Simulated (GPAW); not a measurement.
## Cr(110): dipole along the normal against field, fitted and tested on a withheld row

System: Cr(110), 7 Cr in the cell. Cell as run: a = 2.494, b = 2.494, c = 28.219 Å, angles 90.0, 90.0, 70.5°, 7 atoms. From the study “Screening of a field by a 7-layer slab of Cr(110)”.

Method: GPAW, PAW setups; slab in vacuum, relaxation; induced dipole against applied field (GPAW 26.7.0). Settings shared by all rows: cutoff 400 eV. The two faces differ by 0.14 eV, the step that the slab's dipole makes (e p/(ε0 A) gives 0.17 eV), so the dipole layer is needed. The lowest atoms were held at bulk positions, which alone makes the faces unlike. The runs had no spin polarisation, so a magnetic state, which thin layers of d-metal atoms can have, wasn't tested. The in-plane lattice was kept as typed, which isn't the functional's own and leaves some strain; spin-orbit coupling and temperature are left out.

Computed values, one withheld:

```
field (V/Å)  dipole along the normal (e·Å)
       -0.2                        -0.0981
       -0.1                        -0.0468
      -0.05                        -0.0212
          0                         0.0055
       0.05                         0.0301
        0.1                         0.0557
        0.2                         0.1070
        0.3                              ?
```

**Question.** What dipole along the normal should the row at field = 0.3 V/Å hold? Fit a suitable law to the other rows.

**Law.** In a weak field the induced dipole is proportional to the field, so the points should lie on a straight line whose intercept is the permanent dipole. In symbols, p = c0 + c1 F, with dipole along the normal in e·Å.

**Fit.** Least squares on 7 rows: the means are -3.9651e-18 for F and 0.0046 for the value; the sums about the means are Sxx = 0.105 and Sxy = 0.053835. So c1 = Sxy/Sxx = 0.512714 and c0 = 0.0046 − c1 × (-3.9651e-18) = 0.0046.

```csv
field (V/Å),computed,fit,computed − fit
-0.2,-0.0981,-0.09794,-0.00016
-0.1,-0.0468,-0.04667,-0.00013
-0.05,-0.0212,-0.02104,-0.00016
0,0.0055,0.00460,0.00090
0.05,0.0301,0.03024,-0.00014
0.1,0.0557,0.05587,-0.00017
0.2,0.1070,0.10714,-0.00014
```

The slope, 0.513 e Å²/V, is the response of the cell; times 14.40 eV Å it is a polarisability volume α of 7.38 Å³. Over the cell's area of 5.865 Å², 4πα/A = 15.8 Å, which in a slab model is d (1 − 1/ε).

**Prediction.** At field = 0.3 V/Å the law predicts 0.15841 e·Å. The computed value is 0.1582 e·Å, 0.00021 below the prediction (0.1 % of it). The row lies beyond the fitted rows, so this is an extrapolation. The miss is smaller than the rms residual of the fit, 0.00037.

Measured cost of this study's runs, whether or not they are used above (GPAW, whole script, PBE, Cr, 7 atoms, k-mesh 13×13, cutoff 400 eV): 8 runs, 5.4 to 23 min each, on 1 thread of Arm Neoverse V2, shared host.

[Logs are printed without paths, hosts, clocks, repeated set-up lines and the standing remarks that a program may print on its own settings, such as how far it seeks lower states.]

[Hosts, paths, dates, database ids (printed as entryN), source tags and the programs' standing remarks are cut or masked in the printed files.]
